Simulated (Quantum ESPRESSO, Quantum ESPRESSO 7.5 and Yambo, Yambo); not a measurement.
## In2O3 (R-3c): the gap under hydrostatic strain

Does LDA give the same change of gap under hydrostatic strain as G0W0? The case is In2O3 (R-3c).

Calculated with Quantum ESPRESSO 7.5 and Yambo 5.3.0; LDA and many-body steps on it, plane waves.

## 1. Set-up

Symmetry: R-3c, No. 167, trigonal system. Conventional cell: a = 5.487 Å, b = 5.487 Å, c = 14.510 Å, α = 90.00°, β = 90.00°, γ = 120.00°. In has 6 O at 2.12 to 2.26 Å nearest. Nearest to O lie 4 In at 2.12 to 2.26 Å. Farther neighbours and most contacts between anions are not listed.

The cell and positions come from the Crystallography Open Database and are kept as given unless a step says otherwise.

## 2. Ground state

This step: Quantum ESPRESSO 7.5; DFT, LDA, plane waves, norm-conserving pseudopotentials.

The ground-state density comes first.

File pw.in:

```
&control
  calculation = 'scf'
  prefix = 'x'
  outdir = 'o'
  pseudo_dir = 'pseudo'
  tprnfor = .true.
  tstress = .true.
/
&system
  ibrav = 0
  nat = 10
  ntyp = 2
  ecutwfc = 80.0
  nbnd = 69
  force_symmorphic = .true.
/
&electrons
  conv_thr = 1e-10
  electron_maxstep = 80
  mixing_beta = 0.5
/
ATOMIC_SPECIES
  In 114.82 In.upf
  O 15.999 O.upf
CELL_PARAMETERS angstrom
  2.7435000000 1.5839604635 4.8366666667
  -2.7435000000 1.5839604635 4.8366666667
  -0.0000000000 -3.1679209270 4.8366666667
ATOMIC_POSITIONS crystal
  In 0.3573100000 0.3573100000 0.3573100000
  In 0.1426900000 0.1426900000 0.1426900000
  In 0.6426900000 0.6426900000 0.6426900000
  In 0.8573100000 0.8573100000 0.8573100000
  O 0.5480000000 0.9520000000 0.2500000000
  O 0.2500000000 0.5480000000 0.9520000000
  O 0.9520000000 0.2500000000 0.5480000000
  O 0.4520000000 0.0480000000 0.7500000000
  O 0.7500000000 0.4520000000 0.0480000000
  O 0.0480000000 0.7500000000 0.4520000000
K_POINTS automatic
  4 4 4 0 0 0
```

Started as:

```
$ OMP_NUM_THREADS=1 mpirun -n 8 pw.x -nk 8 -in pw.in > pw.out
```

Log:

```text
Program PWSCF v.7.5 starts

     This program is part of the open-source Quantum ESPRESSO suite
     for quantum simulation of materials; please cite
         "P. Giannozzi et al., J. Phys.:Condens. Matter 21 395502 (2009);
         "P. Giannozzi et al., J. Phys.:Condens. Matter 29 465901 (2017);
         "P. Giannozzi et al., J. Chem. Phys. 152 154105 (2020);
     in publications or presentations arising from this work. More details at
     Message from routine setup:
[...]
total   stress  (Ry/bohr**3)                   (kbar)     P=      -34.39
  -0.00022465   0.00000000   0.00000000          -33.05        0.00        0.00
  -0.00000000  -0.00022465  -0.00000000           -0.00      -33.05       -0.00
   0.00000000  -0.00000000  -0.00025202            0.00       -0.00      -37.07

     XML data file, charge density, pseudopotentials, collected wavefunctions

=------------------------------------------------------------------------------=
   JOB DONE.
=------------------------------------------------------------------------------=
[key lines of the parts left out:]
!    total energy              =   -1793.14548343 Ry
convergence has been achieved in  11 iterations
```

It took 28 s on 8 MPI ranks of Arm Neoverse V2, shared host; peak memory 1.4 GiB.

Numbers from this step:

| Item | Value |
| --- | --- |
| total energy | -24396.9872 eV |
| gap | 1.206 eV |
| k of the valence top | 0, 0, 0.25 |
| k of the conduction bottom | 0, 0, 0 |
| least direct gap | 1.254 eV |
| pressure | -3.439 GPa |

The gap is indirect, with the least direct gap 0.05 eV higher.

With these pseudopotential files and this cutoff the stress is not reliable, so the pressure is no result.

## 3. Empty states on the mesh, 4×4×4 mesh, 193 bands

The sums over transitions need many empty states on a uniform mesh; this step solves for them.

Edit pw.in of step 2 so:

```diff
@@ -1,3 +1,3 @@
 &control
-  calculation = 'scf'
+  calculation = 'nscf'
   prefix = 'x'
@@ -5,4 +5,2 @@
   pseudo_dir = 'pseudo'
-  tprnfor = .true.
-  tstress = .true.
 /
@@ -13,3 +11,3 @@
   ecutwfc = 80.0
-  nbnd = 69
+  nbnd = 193
   force_symmorphic = .true.
@@ -17,5 +15,6 @@
 &electrons
-  conv_thr = 1e-10
+  conv_thr = 1e-9
   electron_maxstep = 80
-  mixing_beta = 0.5
+  diago_full_acc = .true.
+  diago_thr_init = 5e-6
 /
```

Started as:

```
$ OMP_NUM_THREADS=1 mpirun -n 8 pw.x -nk 4 -in pw.in > pw.out
```

Log:

```text
[banner, memory and clock lines left out]
Program PWSCF v.7.5 starts

     Atomic positions and unit cell read from directory:
     o/x.save/

     Message from routine setup:
     using ibrav=0 with symmetry is DISCOURAGED, use correct ibrav instead

     bravais-lattice index     =            0
     lattice parameter (alat)  =      10.9260  a.u.
     unit-cell volume          =     851.0269 (a.u.)^3
     number of atoms/cell      =           10
     number of atomic types    =            2
     number of electrons       =       120.00
[...]
[... 13 further rows ...]
[...]
65.8377

          k = 0.0000 0.6084-0.1992 ( 10260 PWs)   bands (ev):

  -101.7128-101.7128-101.7124-101.7124 -60.3485 -60.3485 -60.3425 -60.3425
[...]
22.8630  22.8630  23.7257  23.7257  24.6509  24.6509  25.1283  25.1283
     [... 13 further rows ...]
    63.6592  63.6592  63.8536  63.8536  64.5929  64.5929  65.2616  65.2616
    65.5018

          k =-0.2634-0.1521 0.1992 ( 10292 PWs)   bands (ev):

     [... further k-points ...]

     highest occupied, lowest unoccupied level (ev):    10.7008   11.9064

     XML data file, pseudopotentials, collected wavefunctions
```

It took 36 s on 8 MPI ranks; peak memory 1.2 GiB.

This step gave:

- gap: 1.206 eV
- k of the valence top: 0, 0, 0.25
- k of the conduction bottom: 0, 0, 0
- least direct gap: 1.254 eV
- k points computed: 14
- lowest point of the top converged band, above the valence top: 53.8797 eV

On this mesh the gap is 1.206 eV.

## 4. Conversion and set-up

This step: Yambo 5.3.0; conversion and set-up on LDA, plane waves, norm-conserving pseudopotentials.

The states are converted to the many-body program's format and the q mesh is built.

Started as:

```
$ (cd o/x.save; p2y > p2y.log; mv SAVE ../..); yambo > setup.log
```

Log:

```text
 Yambo, version 5.3.0

 [02] CORE Variables Setup
 =========================

  [02.01] Unit cells
  ==================

  Cell kind             :  Unknown
  Atoms in the cell     :  In  O
  number of In atoms    :   4
  number of O  atoms    :   6

  List of atomic masses
  Mass of In    :  114.8200
  Mass of O     :  15.99900

  List of atomic coordinates    : [cc]
  In1       :  0.12860E-15 -0.66283E-17   9.7974      order 1
  In2       :  0.15299E-16 -0.79019E-17   3.9125      order 2
  In3       :  0.17466E-15  0.66283E-17   17.623      order 3
[...]
Q [ 1]         [rlu]:  0.000000  0.000000  0.000000
 Q [ 2]         [rlu]:  0.24296E-16  0.24296E-16  0.25000
 Q [ 3]         [rlu]: -0.10915E-15 -0.10915E-15 -0.50000
[...]
Q [ 8]         [rlu]:  0.250000  0.250000  0.250000
 Q [ 9]         [rlu]:  0.250000  0.250000  0.500000
 Q [10]         [rlu]:  0.250000  0.250000 -0.250000
 Q [11]         [rlu]:  0.250000  0.500000  0.500000
 Q [12]         [rlu]:  0.250000  0.500000  0.750000
 Q [13]         [rlu]: -0.500000 -0.500000 -0.500000
 Q [14]         [rlu]: -0.25000      0.28042E-16 -0.50000

  [03.01] X indexes
  =================

   [03.01.01] Sigma indexes
   ========================

 [06] Game Over & Game summary
```

## 5. G0W0, strain +0 %

Now the one-shot GW correction: screening in the RPA, then the self-energy of the levels asked for.

This step: G0W0 on LDA, plane waves, norm-conserving pseudopotentials.

File gw1.in:

```
HF_and_locXC
gw0
dyson
ppa
em1d
rim_cut
RandQpts= 1000000
RandGvec= 1 RL
EXXRLvcs= 80 Ry
VXCRLvcs= 320 Ry
Chimod= "HARTREE"
% BndsRnXp
 1 | 193 |
%
NGsBlkXp= 9 Ry
% LongDrXp
 1 | 1 | 1 |
%
% GbndRnge
 1 | 193 |
%
DysSolver= "n"
ExtendOut
PPAPntXp= 27.21138 eV
% QPkrange
 2 | 2 | 59 | 62 |
 1 | 1 | 59 | 62 |
%
```

Started as:

```
$ OMP_NUM_THREADS=2 mpirun -n 4 yambo -F gw1.in -J gw1 -C gw1 > gw1.log
```

Log:

```text
 Yambo, version 5.3.0

 [02] CORE Variables Setup
 =========================

  [... cell, symmetries and grids as in the set-up ...]

  [02.05] Energies & Occupations
  ==============================

  [X] === General ===
  [X] Electronic Temperature                        :  0.000000  0.000000 [eV K]
  [X] Bosonic    Temperature                        :  0.000000  0.000000 [eV K]
  [X] Finite Temperature mode                       : no
  [X] El. density                                   :  0.95156E+24 [cm-3]
  [X] Fermi Level                                   :  10.70078 [eV]

  [X] === Gaps and Widths ===
  [X] Conduction Band Min                           :  1.205638 [eV]
  [X] Valence Band Max                              :  0.000000 [eV]
  [X] Filled Bands                                  :   60
  [X] Empty Bands                                   :   61  193
  [X] Direct Gap                                    :  1.253660 [eV]
  [X] Direct Gap localized at k                     :  1
  [X] Indirect Gap                                  :  1.205638 [eV]
  [X] Indirect Gap between kpts                     :  2  1
  [X] Last valence band width                       :  0.190263 [eV]
  [X] 1st conduction band width                     :  4.259408 [eV]

 [03] Transferred momenta grid and indexing
 ==========================================

 IBZ Q-points                                      :  14
 BZ  Q-points                                      :   64

 K/Q-points units:
 rlu = crystal or reduced units; cc = cartesian coordinates; iku = interal k-units

 Q [ 1]         [rlu]:  0.000000  0.000000  0.000000
 Q [ 2]         [rlu]:  0.24296E-16  0.24296E-16  0.25000
 Q [ 3]         [rlu]: -0.10915E-15 -0.10915E-15 -0.50000
[...]
Q [ 8]         [rlu]:  0.250000  0.250000  0.250000
 Q [ 9]         [rlu]:  0.250000  0.250000  0.500000
 Q [10]         [rlu]:  0.250000  0.250000 -0.250000
 Q [11]         [rlu]:  0.250000  0.500000  0.500000
 Q [12]         [rlu]:  0.250000  0.500000  0.750000
 Q [13]         [rlu]: -0.500000 -0.500000 -0.500000
 Q [14]         [rlu]: -0.25000      0.28042E-16 -0.50000

 [04] Coloumb potential Random Integration (RIM)
 ===============================================

  [04.01] RIM initialization
  ==========================

  * Diagonal components only detected *

  8 x (sBL volume)        :  0.036434 [a.u.]
  sBZ random points       :  1000000
  Points outside the sBZ  :   7968061
  RL volume               :  0.291472 [a.u.]
  Integrated volume       :  0.292640 [a.u.]

  [04.02] RIM integrals
  =====================

  Gamma point sphere radius             :  0.060134 [a.u.]
  Points outside the sphere             :   800578
  [Int_sBZ(q=0) 1/q^2]*(Vol_sBZ)^(-1/3) =:  7.773960
                                 should be <:  7.795600

  Summary of Coulomb integrals for non-metallic bands |Q|[au] RIM/Bare

[...]
Electronic Temperature                           :  0.000000 [K]
  Bosonic    Temperature                           :  0.000000 [K]
  PPA    diel. fun.  energies                      : Slater exchange(X)+Perdew & Wang(C)
  wavefunctions                                    : Slater exchange(X)+Perdew & Wang(C)
  Global Gauge                                     : length
  X matrix size                                    :   393
  X band range                                     :    1  193
  X e/h energy range                               : -1.000000 -1.000000 [eV]
  X Time ordering                                  : R
  X Hxc Kernel                                     : HARTREE
  X Drude frequency                                :  0.000000  0.000000
  X poles                                          :  100.0000 [o/o]
  RL vectors in the sum                            :  12255
  [r,Vnl] included                                 : yes
  Field direction                                  :  0.577350E-5  0.577350E-5  0.577350E-5
  BZ energy Double Grid                            : no
  BZ energy DbGd points                            : 0
  BZ Q point size factor                           : -1.000000
  X Optical Averaged directions                    : none

 [07] Local Exchange-Correlation + Non-Local Fock
 ================================================

 [VXC] Plane waves :   82163
 [EXS] Plane waves :  10293

 QP @ state[ 1 ] K range:  1  2
 QP @ state[ 1 ] b range:   59   62

 [xc] Functional : Slater exchange(X)+Perdew & Wang(C)
 [xc] LIBXC used to calculate xc functional
  PP Number of Atomic Species                      :  2
  NLCC RL compoments                               :   82163
  PP Number of Atomic Species                      :  2
  NLCC RL compoments                               :   82163

 [xc] E_xc :  -85.95239 [Ha]
      E_xc :  -171.9048 [Ry]

  Local XC kind (lXC) : Slater exchange(X)+Perdew & Wang(C)
  Non-Local XC kind (nlXC) : Hartree-Fock

  Corrections @ K [1] :  [eV]
 <59|nlXC|59> = -26.00285  0.47789E-17 <59|lXC|59> = -20.93321  0.000000
 <60|nlXC|60> = -26.00285 -0.64787E-18 <60|lXC|60> = -20.93321  0.75527E-15
 <61|nlXC|61> = -11.26502  0.75955E-18 <61|lXC|61> = -15.06721  0.94408E-16
[...]
Corrections @ K [2] :  [eV]
[...]
<61|nlXC|61> = -13.25495 -0.33521E-17 <61|lXC|61> = -16.80526  0.94408E-16
 <62|nlXC|62> = -11.23869  0.15513E-17 <62|lXC|62> = -16.82032  0.000000

 [08] Dyson equation: Newton solver
 ==================================

  [08.01] G0W0 (W PPA)
  ====================

  [  GW  ] Bands range     :    1  193
  [GW/PPA] G damping       :  0.100000 [eV]

  QP @ state[ 1 ] K range:  1  2
  QP @ state[ 1 ] b range:   59   62

   Sc/G bands                                       :    1  193
   Sc/G damping                                     :  0.100000 ev
   Sc bands terminator                              : no
   Sx RL components                                 :  10293

   QP @ state[ 1 ] K range                          :  1  2
   QP @ state[ 1 ] b range                          :   59   62
   GF energies kind                                 : Slater exchange(X)+Perdew & Wang(C)
   GF WF`s kind                                     : Slater exchange(X)+Perdew & Wang(C)
   Xs energies kind                                 : Slater exchange(X)+Perdew & Wang(C)
   Xs WF`s kind                                     : Slater exchange(X)+Perdew & Wang(C)

 [11] Game Over & Game summary
```

Numbers from this step:

```yaml
g0w0_gap_on_the_points_computed: 2.549 eV
starting_gap_on_the_mesh: 1.206 eV
k_of_the_valence_top: 0, 0, 0.25
k_of_the_conduction_bottom: 0, 0, 0
least_direct_g0w0_gap_on_the_computed_points: 2.568 eV
z_at_the_valence_top: 0.7796
z_at_the_conduction_bottom: 0.8358
```

The gap on the mesh goes from 1.21 eV to 2.55 eV, a correction of +1.34 eV.

(Part 1 of 2 ends here.)

[Paths, hosts, dates, memory and timing lines, banners, echoed tables and standing remarks are left out of the program output.]

[Logs are printed without paths, hosts, clocks, repeated set-up lines and the standing remarks that a program may print on its own settings, such as how far it seeks lower states.]

[Runs of the session that timed out or met a known fault of the program may be left out.]

[Hosts, paths, dates, database ids (printed as entryN), source tags and the programs' standing remarks are cut or masked in the printed files.]
